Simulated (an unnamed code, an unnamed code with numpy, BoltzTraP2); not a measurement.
# K3SeI (invented, antiperovskite type): band edges, effective masses and transport, part 2 of 2

Aim: where do the bands of K3SeI (invented, antiperovskite type) have their extrema, how heavy are electrons and holes, and what Seebeck coefficient follows?

unnamed code; DFT PBE, scalar-relativistic, plane waves, PAW.

So far, gap on the ground-state mesh (eV): step 2 (a first look on a coarse mesh) 1.58; step 3 (relaxing cell and atoms, smearing width 0.02 eV) 1.70; step 7 (k-mesh 6×6×6, smearing width 0.01 eV, other band count) 1.70.

**8. Boltzmann transport at constant relaxation time (continued)**

The density of states has structure finer than the step of the table below, so its rows give means over 0.2 eV, whole bins alone (the curve runs from -1.5 to 3.2 eV). Peaks (eV: height): -0.60: 15.2, -0.12: 14.8.

Density of states against energy, zero at the valence-band maximum; means over each step:

energy (eV), density of states (states/eV/cell) and a bar:
```
     -1.0        0.0 
     -0.8        0.5 ##
     -0.6       10.5 ##############################
     -0.4        7.1 ####################
     -0.2        9.4 ###########################
      0.0        2.5 #######
      0.2        0.0 
      0.4        0.0 
      0.6        0.0 
      0.8        0.0 
      1.0        0.0 
      1.2        0.0 
      1.4        0.0 
      1.6        0.0 
      1.8        0.1 
      2.0        0.2 #
      2.2        0.4 #
      2.4        0.6 ##
      2.6        0.8 ##
      2.8        1.0 ###
      3.0        1.3 ####
```

Settings: bands on 8×8×8 points, 274 star functions (5 a point), sums on 55×55×55; no shift of the gap.

The thermal density-of-states mass of electrons, 0.37 mₑ, agrees with 0.35 mₑ from the curvature and the valley count.

**9. BoltzTraP2**

BoltzTraP2 reads the same dense bands, as an independent check.

This step: DFT PBE, scalar-relativistic, plane waves, PAW; rigid bands, constant relaxation time (BoltzTraP2 26.3.1).

The run is started by

```bash
btp2 -vv -n 4 interpolate -m 5 -e -0.1 -E 0.1 boltztrap.boltztrap
btp2 -vv -n 4 integrate interpolation.bt2 300:1000:300
```

Wall time 2.9 s (4 threads of Arm Neoverse V2, shared host); peak memory 0.82 GiB; 3.1 s of CPU time.

Resolved: 1.6 or more steps of the interpolation mesh to the thermal or Fermi wavevector, and some 400 points in the thermal shell; interpolated between the rows of .condtens and .halltens to the stated doping; x, y and z agree. Transport, by row:

| T (K) | doping (cm^-3, + holes) | mu - E_VBM (eV) | S x (uV/K) | sigma/tau x (1/(Ω m s)) | kappa_e/tau x (W/(m K s)) | R_H xyz, B along z (cm³/C) | resolved by the mesh |
| --- | --- | --- | --- | --- | --- | --- | --- |
| 300 | -1.00e21 | 2.463 | -13.3 | 4.30e19 | 3.43e14 | -0.00655 | yes |
| 300 | -3.00e20 | 2.099 | -30.5 | 1.83e19 | 1.21e14 | -0.0201 | no |
| 300 | -1.00e20 | 1.903 | -51.6 | 6.56e18 | 4.84e13 | -0.0648 | no |
| 300 | -3.00e19 | 1.79 | -102.3 | 2.16e18 | 1.40e13 | -0.208 | no |
| 300 | -1.00e19 | 1.734 | -182.1 | 7.41e17 | 4.22e12 | -0.619 | no |
| 300 | -1.00e18 | 1.661 | -365.4 | 7.51e16 | 4.25e11 | -6.16 | no |
| 300 | 1.00e18 | 0.1472 | 712.5 | 1.55e16 | 9.55e10 | 3.42 | yes |
| 300 | 1.00e19 | 0.0874 | 514.6 | 1.55e17 | 9.57e11 | 0.339 | yes |
| 300 | 3.00e19 | 0.0584 | 421 | 4.64e17 | 2.87e12 | 0.111 | yes |
| 300 | 1.00e20 | 0.0253 | 320.8 | 1.54e18 | 9.52e12 | 0.0314 | yes |
| 300 | 3.00e20 | -0.0084 | 235.5 | 4.54e18 | 2.79e13 | 0.00886 | yes |
| 300 | 1.00e21 | -0.054 | 154.9 | 1.43e19 | 8.45e13 | 0.0016 | yes |
| 600 | -1.00e21 | 2.459 | -28.3 | 4.45e19 | 6.55e14 | -0.0063 | yes |
| 600 | -3.00e20 | 2.091 | -54.4 | 1.75e19 | 2.42e14 | -0.0208 | yes |
| 600 | -1.00e20 | 1.891 | -97.7 | 6.55e18 | 8.42e13 | -0.0633 | no |
| 600 | -3.00e19 | 1.765 | -175 | 2.09e18 | 2.42e13 | -0.209 | no |
| 600 | -1.00e19 | 1.688 | -260.9 | 7.10e17 | 7.84e12 | -0.625 | yes |
| 600 | -1.00e18 | 1.56 | -455.1 | 7.16e16 | 7.73e11 | -6.23 | yes |
| 600 | 1.00e18 | 0.3574 | 804.5 | 1.34e16 | 1.10e11 | 1.76 | yes |
| 600 | 1.00e19 | 0.2382 | 606.1 | 1.34e17 | 1.10e12 | 0.175 | yes |
| 600 | 3.00e19 | 0.1811 | 511.6 | 4.01e17 | 3.30e12 | 0.0579 | yes |
| 600 | 1.00e20 | 0.1178 | 408.4 | 1.33e18 | 1.09e13 | 0.0169 | yes |
| 600 | 3.00e20 | 0.058 | 315.2 | 3.97e18 | 3.24e13 | 0.00524 | yes |
| 600 | 1.00e21 | -0.0143 | 215.1 | 1.28e19 | 1.04e14 | 0.00126 | yes |
| 900 | -1.00e21 | 2.45 | -42.3 | 4.44e19 | 9.51e14 | -0.00629 | yes |
| 900 | -3.00e20 | 2.078 | -78.8 | 1.71e19 | 3.38e14 | -0.021 | yes |
| 900 | -1.00e20 | 1.87 | -136.7 | 6.35e18 | 1.16e14 | -0.0634 | yes |
| 900 | -3.00e19 | 1.724 | -223.4 | 2.00e18 | 3.40e13 | -0.21 | yes |
| 900 | -1.00e19 | 1.623 | -312.7 | 6.78e17 | 1.12e13 | -0.63 | yes |
| 900 | -1.00e18 | 1.437 | -508.7 | 6.82e16 | 1.11e12 | -6.29 | yes |
| 900 | 1.00e18 | 0.5848 | 834 | 1.21e16 | 1.14e11 | 1.21 | yes |
| 900 | 1.00e19 | 0.4061 | 635.8 | 1.21e17 | 1.09e12 | 0.122 | yes |
| 900 | 3.00e19 | 0.3206 | 541.1 | 3.62e17 | 3.28e12 | 0.0403 | yes |
| 900 | 1.00e20 | 0.2263 | 437.4 | 1.20e18 | 1.09e13 | 0.0119 | yes |
| 900 | 3.00e20 | 0.1384 | 342.8 | 3.59e18 | 3.26e13 | 0.0038 | yes |
| 900 | 1.00e21 | 0.0355 | 238.8 | 1.17e19 | 1.07e14 | 9.90e-4 | yes |

Where its mesh resolves the carriers it lies within 5 µV/K of the own sums, in the mean over directions.

**10. Outcome**

| Item | Value |
| --- | --- |
| gap | 1.704 eV, direct |
| valence-band maximum | Γ |
| conduction-band minimum | Γ |
| electron masses (mₑ) | 0.351, 0.351, 0.351 |
| hole masses along [100], from the top branch down (mₑ) | 3.93, 3.93, 0.43 |
| hole masses along [111], from the top branch down (mₑ) | 1.46, 1.46, 0.688 |
| Seebeck coefficient at 300 K, n-type 1e19 cm⁻³ (x, y, z) | -179, -179, -179 µV/K |
| Seebeck coefficient at 300 K, p-type 1e19 cm⁻³ (x, y, z) | 519, 519, 519 µV/K |

In words: K3SeI (invented, antiperovskite type) has a direct gap of 1.70 eV at this level, from Γ to Γ, with conductivity masses of 0.35 mₑ (from the curvature) for electrons and 1.8 mₑ (thermal average) for holes. The conduction valley is nearly isotropic. The valence top is 3-fold degenerate, so holes have several branches whose masses depend on direction. Spin–orbit coupling, left out here, would split a branch off, which lowers the hole density of states and the p-type Seebeck coefficient. At 1e20 cm⁻³ and 300 K the power factor over τ is larger for holes, by a factor of 8.8; equal relaxation times are assumed, which favours heavy bands. BoltzTraP2 and the finer own interpolation differ by 1 µV/K in the median over 29 shared points, 5 at most. Between 1e17 and 1e18 cm⁻³ the Seebeck coefficient of holes falls by 198 µV/K, the (k/e) ln 10 = 198 µV/K a decade of a non-degenerate gas. Semilocal functionals usually give gaps that are too small, and light masses that are too light along with them. Spin–orbit coupling is left out, which can shift and split bands of the heavier elements. The structure was built on a prototype and is not known to exist; its stability against other structures was not tested. A zone-centre mode is imaginary: this structure is unstable and would distort.

[Launcher and loader lines and one remark on files are left out of these logs.]

[Logs are printed without paths, hosts, clocks, repeated set-up lines and the standing remarks that a program may print on its own settings, such as how far it seeks lower states.]

[Hosts, paths, dates, database ids (printed as entryN), source tags and the programs' standing remarks are cut or masked in the printed files.]
